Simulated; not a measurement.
TeWS (2H monolayer), computed twice by G0W0.

The cell holds 3 atoms: 1 W, 1 S and 1 Te. Cell: a = 3.329 Å, b = 3.329 Å, c = 30.000 Å, α = 90.0°, β = 90.0°, γ = 120.0°. Vacuum lies along c.

```
W S Te
1.0
     3.32926    0.00000    0.00000
    -1.66463    2.88322    0.00000
     0.00000    0.00000   30.00000
W S Te
1 1 1
Cartesian
  0.0000 1.9221 15.2156
  1.6646 0.9611 16.7038
  1.6646 0.9611 13.2962
```

The structure was relaxed with PBE-D3(BJ). The runs that relaxed it are not among those shown. Spin-orbit coupling is left out unless a run names it.

The first (start PBE, 6×6×1 mesh, 342 empty bands, screening to 65 eV, PAW set soft_1 files; 4 threads of Arm Neoverse V2, shared host) gave, on its mesh: starting gap 1.37 eV, G0W0 gap 2.03 eV, mean of 1 + 4πα/V (set by the cell height) 3.38, 2.3 min.

The second changes empty bands from 342 to 141 and screening cutoff (eV) from 65.0 to 36. What does it give?

It gave: starting gap 1.37 eV, G0W0 gap 2.04 eV, mean of 1 + 4πα/V (set by the cell height) 3.40, 33 s. The G0W0 gap moves by +0.01 eV, +0.00 eV from the start and +0.01 eV from the correction. Σc changes by +0.28 eV at the valence top and +0.29 eV at the conduction bottom, and Σx − Vxc between them by +0.00 eV.

Limits: not at the basis limit; coarse mesh for a sheet; no spin-orbit coupling.

[Paths, hosts, dates, memory and timing lines, banners, echoed tables and standing remarks are left out of the program output.]

[Logs are printed without paths, hosts, clocks, repeated set-up lines and the standing remarks that a program may print on its own settings, such as how far it seeks lower states.]

[Runs of the session that timed out or met a known fault of the program may be left out.]

[Cells called generated may have been cut or substituted from an entry of the Crystallography Open Database or the Materials Project.]

[Hosts, paths, dates, database ids (printed as entryN), source tags and the programs' standing remarks are cut or masked in the printed files.]
